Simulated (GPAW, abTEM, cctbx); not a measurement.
# PtPb: the scripts behind a bonding study

Short scripts, each with its output. The structure was built from the NiAs structure type, with a starting volume within about 10 % of a database entry's, and then relaxed; it need not be the stable form.

## 1. Relax the structure

```text
cell
1.0
     3.998604998    0.000000000    0.000000000
    -1.999302499    3.462893508    0.000000000
     0.000000000    0.000000000    5.843443561
Pt Pb
2 2
Direct
0.000000000 0.000000000 0.000000000
0.000000000 0.000000000 0.500000000
0.333333333 0.666666667 0.250000000
0.666666667 0.333333333 0.750000000
```

```python
from ase.constraints import FixSymmetry
from ase.filters import FrechetCellFilter
from ase.io import read, write
from ase.optimize import BFGS
from ase.parallel import parprint
from gpaw import GPAW, PW, FermiDirac

atoms = read("start.vasp")
atoms.set_constraint(FixSymmetry(atoms))
atoms.calc = GPAW(mode=PW(570), xc="PBE", kpts={"size": (6, 6, 3), "gamma": True},
                 occupations=FermiDirac(0.1), maxiter=120, symmetry={"tolerance": 1e-5}, txt="relax.txt")
BFGS(FrechetCellFilter(atoms), maxstep=0.15).run(fmax=0.03, steps=40)
parprint("cell  %.4f %.4f %.4f  %.2f %.2f %.2f" % tuple(atoms.cell.cellpar()))
parprint("volume %.3f A^3, largest force %.3f eV/A, largest stress %.2f GPa" % (atoms.get_volume(), abs(atoms.get_forces()).max(), 160.218 * abs(atoms.get_stress()).max()))
atoms.set_constraint()
write("relaxed.vasp", atoms, direct=True)
```

```console
$ OMP_NUM_THREADS=1 mpirun -n 4 gpaw python run.py > gpaw.log
```

```text
      Step        Energy          fmax
BFGS:    0      -20.769676        2.384932
BFGS:    1      -20.938688        1.950575
BFGS:    2      -21.286656        0.509653
BFGS:    3      -21.311763        0.748973
BFGS:    4      -21.331966        0.909983
BFGS:    5      -21.372801        1.059594
BFGS:    6      -21.429846        0.960708
BFGS:    7      -21.475429        0.571342
BFGS:    8      -21.511877        0.108279
BFGS:    9      -21.514290        0.010476
cell  4.3819 4.3819 5.5285  90.00 90.00 120.00
volume 91.932 A^3, largest force 0.000 eV/A, largest stress 0.07 GPa
```

Time: 3.3 min on 4 cores of Arm Neoverse N1 (shared host), peak memory 1 GiB.

## 2. Build the all-electron density and subtract free atoms

```text
cell
1.0
     4.381925160    0.000000000    0.000000000
    -2.190962580    3.794858510    0.000000000
     0.000000000    0.000000000    5.528486640
Pb Pt
2 2
Direct
0.333333330 0.666666670 0.250000000
0.666666670 0.333333330 0.750000000
0.000000000 0.000000000 0.000000000
0.000000000 0.000000000 0.500000000
```

```python
import numpy as np
from ase.io import read
from ase.units import Bohr
from gpaw import GPAW, PW, FermiDirac
from gpaw.calculator import GPAW as OldGPAW
from gpaw.mpi import serial_comm, world
from scipy.special import erfc
from scipy.spatial import cKDTree

atoms = read("cell.vasp")
atoms.calc = GPAW(mode=PW(450), xc="PBE", kpts={"size": (6, 6, 4), "gamma": True},
                 occupations=FermiDirac(0.1), maxiter=120, symmetry={"tolerance": 1e-5}, txt="scf.txt")
atoms.get_potential_energy()
rho = atoms.calc.get_all_electron_density(gridrefinement=2)
moments = atoms.get_magnetic_moments() if atoms.calc.get_number_of_spins() == 2 else np.zeros(len(atoms))
total = atoms.get_magnetic_moment() if moments.any() else 0.0
if world.rank == 0:
    free = OldGPAW(mode=PW(450), xc="PBE", txt=None, communicator=serial_comm)
    neutral = atoms.copy()
    neutral.set_initial_magnetic_moments(None)
    free.initialize(neutral)
    free.set_positions(neutral)
    drho = rho - free.get_all_electron_density(gridrefinement=2)
    # GPAW starts from confined atoms: exchange their smooth part for that of the datasets' free atoms
    h = np.stack(np.meshgrid(*[np.fft.fftfreq(n, 1 / n) for n in drho.shape], indexing="ij"), -1)
    gabs = np.linalg.norm(h @ atoms.cell.reciprocal(), axis=-1)
    tails = np.fft.fftn(free.get_pseudo_density(gridrefinement=2))
    g, form, v0 = np.linspace(0, gabs.max(), 1500), {}, 0
    for e in set(atoms.symbols):
        idx = atoms.symbols.search(e)
        d = free.setups[idx[0]].data
        r, w = d.rgd.r_g * Bohr, d.rgd.r_g**2 * d.rgd.dr_g
        j0 = np.sinc(2 * g[:, None] * r)
        smooth = sum(f * p**2 for f, p in zip(d.f_j, d.phit_jg)) + np.sqrt(4 * np.pi) * d.nct_g
        full = sum(f * p**2 for f, p in zip(d.f_j, d.phi_jg)) + np.sqrt(4 * np.pi) * d.nc_g
        phase = sum(np.exp(-2j * np.pi * h @ s) for s in atoms.get_scaled_positions()[idx])
        tails -= np.interp(gabs, g, j0 @ (smooth * w)) * phase * drho.size / atoms.get_volume()
        form[e] = j0 @ (full * w)
        v0 += 2 * np.pi / 3 * 14.3996 * (full * w * r**2).sum() * len(idx)  # V A^3
    tails *= 0.5 * erfc((gabs - 1.8) / 0.25)  # the tails differ at long wavelengths alone
    drho += np.fft.ifftn(tails).real  # crystal minus superposed spherical free atoms
    np.save("drho.npy", drho)
    dv = atoms.get_volume() / drho.size
    print("grid", drho.shape, " electrons %.3f" % (rho.sum() * dv), " moved by bonding %.3f e" % (abs(drho).sum() * dv / 2))
    pts = np.indices(drho.shape).reshape(3, -1).T / drho.shape @ atoms.cell
    shifts = (np.indices((3, 3, 3)).reshape(3, -1).T - 1) @ atoms.cell
    images = (atoms.positions[None] + shifts[:, None]).reshape(-1, 3)
    dist, idx = cKDTree(images).query(pts, k=4)
    out = drho.ravel()[dist[:, 0] > 0.5]
    print("deformation density beyond 0.5 A of the nuclei: max %.3f, min %.3f e/A^3" % (out.max(), out.min()))
    tie = dist < dist[:, :1] + 1e-4
    q = -np.bincount((idx % len(atoms))[tie], (drho.ravel()[:, None] / tie.sum(1, keepdims=True) * tie)[tie], len(atoms)) * dv
    print("atom        x       y       z   Voronoi charge  moment")
    for a, s, c, m in zip(atoms, atoms.get_scaled_positions(), q, moments):
        print("%-2s%-3d %7.4f %7.4f %7.4f %10.3f %10.2f" % (a.symbol, a.index + 1, *s, c, m))
    np.savez("free.npz", g=g, **form)
    print("mean inner potential of superposed free atoms %.3f V" % (v0 / atoms.get_volume()))
    print("total magnetic moment %.3f muB" % total)
```

```console
$ OMP_NUM_THREADS=1 mpirun -n 4 gpaw python run.py > gpaw.log
```

```text
grid (48, 48, 56)  electrons 320.000  moved by bonding 0.932 e
deformation density beyond 0.5 A of the nuclei: max 0.085, min -0.301 e/A^3
atom        x       y       z   Voronoi charge  moment
Pb1    0.3333  0.6667  0.2500      0.151       0.00
Pb2    0.6667  0.3333  0.7500      0.151       0.00
Pt3    0.0000  0.0000  0.0000     -0.151       0.00
Pt4    0.0000  0.0000  0.5000     -0.150       0.00
mean inner potential of superposed free atoms 24.988 V
total magnetic moment 0.000 muB
```

Time: 25 s.

## 3. Fourier-transform the difference

```python
from cctbx import adptbx, crystal, miller, xray
from cctbx.eltbx import tiny_pse
import numpy as np

cs = crystal.symmetry(unit_cell=(4.3819, 4.3819, 5.5285, 90, 90, 120), space_group_symbol='Hall: -P 6c 2c')  # P6_3/mmc
atoms = [  # label, site, U (iso, or U11 U22 U33 U12 U13 U23 in A^2), occupancy
    ("Pb1", (1/3, 2/3, 0.25), 0.0000, 1),
    ("Pt1", (0, 0, 0), 0.0000, 1),
]
xs = xray.structure(crystal_symmetry=cs)
for label, site, u, occ in atoms:
    u = adptbx.u_cif_as_u_star(cs.unit_cell(), u) if isinstance(u, tuple) else u
    xs.add_scatterer(xray.scatterer(label, site=site, u=u, occupancy=occ))
xs.scattering_type_registry(table="wk1995")
drho = np.load("drho.npy")
T = np.array([[1, 0, 0], [0, 1, 0], [0, 0, 1]])  # conventional axes in terms of the primitive ones
dF = np.fft.ifftn(drho) * 91.93202  # electrons a conventional cell, indexed by primitive hkl
ms = miller.build_set(cs, anomalous_flag=False, d_min=0.9).sort("resolution")
iam = ms.structure_factors_from_scatterers(xs, algorithm="direct").f_calc()
p1 = xs.expand_to_p1()
z = np.array([tiny_pse.table(sc.scattering_type).atomic_number() for sc in p1.scatterers()])
x = np.array(p1.sites_frac())
free = np.load("free.npz")
print("static structure factors of the conventional cell: F in electrons, V (Mott-Bethe) in volts")
print("   h  k  l      d  |F| table  |F| free   |F| DFT   change   |V| free  |V| DFT  change %")
for h, d, table in list(zip(ms.indices(), ms.d_spacings().data(), iam.data()))[:16]:
    df = dF[tuple(np.rint(np.linalg.solve(T, h)).astype(int))]
    phase = np.exp(2j * np.pi * x @ h)
    f = sum(np.interp(1 / d, free["g"], free[sc.scattering_type]) * p for sc, p in zip(p1.scatterers(), phase))
    fz = (z * phase).sum()
    c = 14.3996 * d * d / (np.pi * cs.unit_cell().volume())
    v0, v1 = abs(fz - f) * c, abs(fz - f - df) * c
    print("%4d%3d%3d %7.4f %9.3f %9.3f %9.3f %8.3f %9.3f %8.3f %8s" % (h + (d, abs(table), abs(f), abs(f + df), abs(f + df) - abs(f), v0, v1, "%.1f" % (100 * (v1 / v0 - 1)) if v0 > 0.02 else "-")))
```

```console
$ python run.py
```

```text
static structure factors of the conventional cell: F in electrons, V (Mott-Bethe) in volts
   h  k  l      d  |F| table  |F| free   |F| DFT   change   |V| free  |V| DFT  change %
   1  0  0  3.7948    68.437    68.374    68.491    0.117     4.040    3.956     -2.1
   1  0  1  3.1287   126.155   126.075   126.037   -0.038     7.786    7.804      0.2
   0  0  2  2.7642     6.536     6.546     6.633    0.087     0.554    0.521     -6.0
   1  0  2  2.2343   196.360   196.254   195.974   -0.280    10.391   10.460      0.7
   1  1  0  2.1909   262.557   262.428   261.941   -0.487    13.779   13.895      0.8
   2  0  0  1.8974    58.130    58.023    57.633   -0.389     2.868    2.938      2.4
   2  0  1  1.7947   109.662   109.643   109.608   -0.035     5.201    5.206      0.1
   1  1  2  1.7170     6.236     6.357     6.559    0.202     0.241    0.212    -12.3
   1  0  3  1.6577   106.674   106.657   106.692    0.035     4.846    4.841     -0.1
   2  0  2  1.5643   174.701   174.545   174.536   -0.009     7.742    7.743      0.0
   2  1  0  1.4343    52.215    52.102    51.984   -0.119     2.246    2.258      0.5
   2  1  1  1.3884    99.495    99.466    99.514    0.049     4.090    4.086     -0.1
   0  0  4  1.3821   223.363   223.216   223.299    0.083     9.218    9.210     -0.1
   2  0  3  1.3220    97.400    97.365    97.423    0.058     3.892    3.886     -0.1
   1  0  4  1.2987    49.903    49.844    49.901    0.057     2.031    2.026     -0.2
   2  1  2  1.2731   160.009   159.918   159.986    0.068     6.310    6.305     -0.1
```

Time: 0.41 s on 1 core of Arm Neoverse N1 (shared host), peak memory 0.08 GiB.

## 4. Rock the beam across one reflection

```python
import abtem
import numpy as np
from ase.build import make_supercell
from ase.io import read

abtem.config.set({"dask.lazy": False, "fft": "fftw", "diagnostics.progress_bar": False})
M = [[-1, 0, 0], [-1, -2, 0], [0, 0, 1]]  # rows: x, y and beam direction in the primitive cell's axes
unit = make_supercell(read("cell.vasp"), M)
unit.set_cell(list(unit.cell.lengths()) + [90, 90, 90], scale_atoms=True)
unit.positions[:, 2] += 0.6911  # keeps atomic planes off the slice boundaries
unit.wrap()
slab = unit * (1, 1, 128)
print(slab.get_chemical_formula(), "| box %.2f x %.2f x %.2f A" % tuple(slab.cell.lengths()))

# change of the potential by bonding, from the DFT deformation density (Poisson's equation term by term)
drho = np.load("drho.npy")
prim = read("cell.vasp")
h = np.stack(np.meshgrid(*[np.fft.fftfreq(n, 1 / n) for n in drho.shape], indexing="ij"), -1).reshape(-1, 3).astype(int)
g2 = ((h @ prim.cell.reciprocal()) ** 2).sum(1)
keep = (g2 > 0) & (g2 < 2.5**2)
shape = (98, 169, 32)
vg = np.zeros(shape, complex)
hm = h[keep] @ np.array(M).T
move = np.exp(-2j * np.pi * hm[:, 2] * (0.6911 / unit.cell[2, 2] - 0.5 / shape[2]))  # the same shift, sampled at mid-points
vg[tuple(hm.T % np.array(shape)[:, None])] = -14.3996 / np.pi * (np.fft.fftn(drho).ravel() / drho.size)[keep] / g2[keep] * move
dV = np.fft.ifftn(vg).real * vg.size
dV = dV.reshape(98, 169, 4, 8).mean(3) * unit.cell[2, 2] / 4  # V A, projected in each slice
dV = np.tile(dV.transpose(2, 0, 1), (128, 1, 1))


def build(atoms):
    p = abtem.Potential(atoms, gpts=(98, 169), slice_thickness=[slab.cell[2, 2] / 512] * 512,
                        parametrization="lobato", projection="infinite", exit_planes=128).build()
    p.array[:] += BONDING * dV
    return p


def potentials():
    yield build(slab)  # atoms at rest


for label, BONDING in (("IAM", 0.0), ("DFT", 1.0)):
    print("=====", label)
    potential = build(slab)
    print("grid", potential.gpts, "slices", potential.num_slices)
    thickness = potential.exit_thicknesses
    h = np.array(M) @ np.linalg.solve(np.array([[1, 0, 0], [0, 1, 0], [0, 0, 1]]), [1, 0, 0])
    ix, iy = round(h[0]) * 1, round(h[1]) * 1
    gxy = h[:2] / unit.cell.lengths()[:2]
    along = gxy / np.hypot(*gxy)
    across = np.array([-along[1], along[0]])
    bragg = 500 * abtem.PlaneWave(energy=100000).wavelength * np.hypot(*gxy)
    print("Bragg angle %.3f mrad; beam tilted 55 mrad off the zone axis across the row" % bragg)
    print("dark-field intensity of 1 0 0 against tilt along the row, in Bragg angles")
    print("  t (A)" + "".join("%8.2f" % s for s in [0.2, 0.4, 0.6, 0.8, 1.0, 1.2, 1.4, 1.6, 1.8, 2.0, 2.2, 2.4, 2.6]))
    rows = []
    row = [(n * ix, n * iy) for n in range(-8, 9)]
    for s in [0.2, 0.4, 0.6, 0.8, 1.0, 1.2, 1.4, 1.6, 1.8, 2.0, 2.2, 2.4, 2.6]:
        tilt = -s * bragg * along + 55 * across
        dp = abtem.PlaneWave(energy=100000, tilt=tuple(tilt)).multislice(potential).diffraction_patterns(max_angle="valid").array
        rows.append(dp[:, dp.shape[1] // 2 + ix, dp.shape[2] // 2 + iy])
        if s == 1.0:
            cx, cy = dp.shape[1] // 2, dp.shape[2] // 2
            share = sum(dp[:, cx + i, cy + j] for i, j in row if abs(i) < cx and abs(j) < cy) / dp.sum(axis=(1, 2))
            total = dp.sum(axis=(1, 2))
    for t, a in list(zip(thickness, np.array(rows).T))[1:]:
        print("%7.1f" % t + "".join("%8.4f" % v for v in a))
    print("at the Bragg tilt, share in the row:", share[1:].round(3).tolist(), "total:", total[1:].round(3).tolist())
```

```console
$ python run.py
```

```text
Pb512Pt512 | box 4.38 x 7.59 x 707.65 A
===== IAM
grid (98, 169) slices 512
Bragg angle 4.877 mrad; beam tilted 55 mrad off the zone axis across the row
dark-field intensity of 1 0 0 against tilt along the row, in Bragg angles
  t (A)    0.20    0.40    0.60    0.80    1.00    1.20    1.40    1.60    1.80    2.00    2.20    2.40    2.60
  176.9  0.0852  0.1084  0.1214  0.1187  0.1161  0.1200  0.1229  0.1117  0.0899  0.0659  0.0419  0.0292  0.0239
  353.8  0.0869  0.0858  0.1170  0.2527  0.3123  0.2633  0.1187  0.0842  0.0863  0.0625  0.0145  0.0096  0.0083
  530.7  0.0195  0.0388  0.0088  0.2736  0.3215  0.2777  0.0083  0.0395  0.0188  0.0055  0.0087  0.0457  0.0087
  707.6  0.0459  0.0096  0.0010  0.1987  0.1739  0.2029  0.0008  0.0131  0.0471  0.0056  0.0158  0.0044  0.0134
at the Bragg tilt, share in the row: [0.5199999809265137, 0.5299999713897705, 0.46399998664855957, 0.39899998903274536] total: [0.9580000042915344, 0.906000018119812, 0.8510000109672546, 0.7850000262260437]
===== DFT
grid (98, 169) slices 512
Bragg angle 4.877 mrad; beam tilted 55 mrad off the zone axis across the row
dark-field intensity of 1 0 0 against tilt along the row, in Bragg angles
  t (A)    0.20    0.40    0.60    0.80    1.00    1.20    1.40    1.60    1.80    2.00    2.20    2.40    2.60
  176.9  0.0826  0.1051  0.1178  0.1151  0.1124  0.1163  0.1193  0.1082  0.0872  0.0639  0.0405  0.0282  0.0229
  353.8  0.0857  0.0831  0.1143  0.2472  0.3042  0.2579  0.1160  0.0816  0.0850  0.0628  0.0151  0.0092  0.0079
  530.7  0.0203  0.0390  0.0088  0.2770  0.3220  0.2813  0.0084  0.0399  0.0196  0.0070  0.0100  0.0447  0.0082
  707.6  0.0413  0.0087  0.0011  0.2086  0.1815  0.2131  0.0010  0.0120  0.0424  0.0044  0.0145  0.0039  0.0137
at the Bragg tilt, share in the row: [0.5189999938011169, 0.527999997138977, 0.46399998664855957, 0.3970000147819519] total: [0.9580000042915344, 0.906000018119812, 0.8500000238418579, 0.7839999794960022]
```

Time: 46 s.

[Outputs are excerpts: Python notices, other lines and further rows are left out; steps that failed or that the build refused (PBEsol, TPSS) are not shown.]

[Logs are printed without paths, hosts, clocks, repeated set-up lines and the standing remarks that a program may print on its own settings, such as how far it seeks lower states.]
